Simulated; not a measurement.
**A faulty run on liquid ZrO2 at 3073 K (195 atoms)**

Program: an electronic-structure code. The cell: 130 O and 65 Zr.

input.yaml reads:

```yaml
crystal:
  lattice:
    - [14.398, 0.0, 0.0]
    - [0.0, 14.398, 0.0]
    - [0.0, 0.0, 14.398]
  atoms:
    - { symbol: o, position: [0.50911, 0.62941, 0.12966] }
    - { symbol: O, position: [0.00054, 0.22159, 0.38166] }
    - { symbol: O, position: [0.60483, 0.98481, 0.74707] }
    - { symbol: O, position: [0.69605, 0.36779, 0.76228] }
    - { symbol: O, position: [0.34039, 0.7323, 0.6991] }
    - { symbol: O, position: [0.77669, 0.08032, 0.85296] }
    - { symbol: O, position: [0.2351, 0.60805, 0.05866] }
    - { symbol: O, position: [0.13454, 0.61142, 0.37312] }
    - { symbol: O, position: [0.66486, 0.58814, 0.00488] }
    - { symbol: O, position: [0.00183, 0.70878, 0.42245] }
    - { symbol: O, position: [0.23242, 0.02056, 0.52476] }
    - { symbol: O, position: [0.44163, 0.44854, 0.23208] }
    - { symbol: O, position: [0.83308, 0.50945, 0.09629] }
    - { symbol: O, position: [0.0432, 0.06771, 0.524] }
    - { symbol: O, position: [0.42308, 0.82667, 0.45017] }
    - { symbol: O, position: [0.09271, 0.02631, 0.86145] }
    - { symbol: O, position: [0.0673, 0.7346, 0.6289] }
    - { symbol: O, position: [0.594, 0.4123, 0.90332] }
    [... 171 atom lines left out ...]
    - { symbol: Zr, position: [0.94391, 0.03345, 0.8608] }
    - { symbol: Zr, position: [0.72605, 0.92642, 0.47018] }
    - { symbol: Zr, position: [0.97389, 0.99089, 0.63597] }
    - { symbol: Zr, position: [0.38896, 0.95466, 0.47892] }
    - { symbol: Zr, position: [0.37173, 0.02839, 0.00376] }
    - { symbol: Zr, position: [0.52565, 0.8305, 0.93612] }
kpoints:
  mp_grid: { grid: [1, 1, 1] }
hamiltonian:
  xc: pbe
scf:
  occupations: { method: fermi_dirac, width: 0.265 }
  max_iter: 80
output:
  forces: true
```

On the command line:

```
$ dft run input.yaml --threads 8 --pin off --max-ram 15872MiB --backend cpu --events-out ev --progress --plain --runs-dir out
```

The program printed:

```text
Error: YAML parse error: error: line 7 column 17: `o` is not an element symbol (H … Og, case-exact)
 --> <input>:7:17
  |
5 |     - [0.0, 0.0, 14.398]
6 |   atoms:
7 |     - { symbol: o, position: [0.50911, 0.62941, 0.12966] }
  |                 ^ `o` is not an element symbol (H … Og, case-exact)
8 |     - { symbol: O, position: [0.00054, 0.22159, 0.38166] }
9 |     - { symbol: O, position: [0.60483, 0.98481, 0.74707] }
  |
```

Elapsed: 0.03 s, on 8 threads of Arm Neoverse V1, shared host; peak memory 0.02 GiB.

Q: Name the fault and the fix.

An unknown element: crystal.atoms[0].symbol = "o".

The fix is to type the element's symbol rightly.

The program refused it before any cycle.

[Logs are printed without paths, hosts, clocks, repeated set-up lines and the standing remarks that a program may print on its own settings, such as how far it seeks lower states.]

[Hosts, paths, dates, database ids (printed as entryN), source tags and the programs' standing remarks are cut or masked in the printed files.]
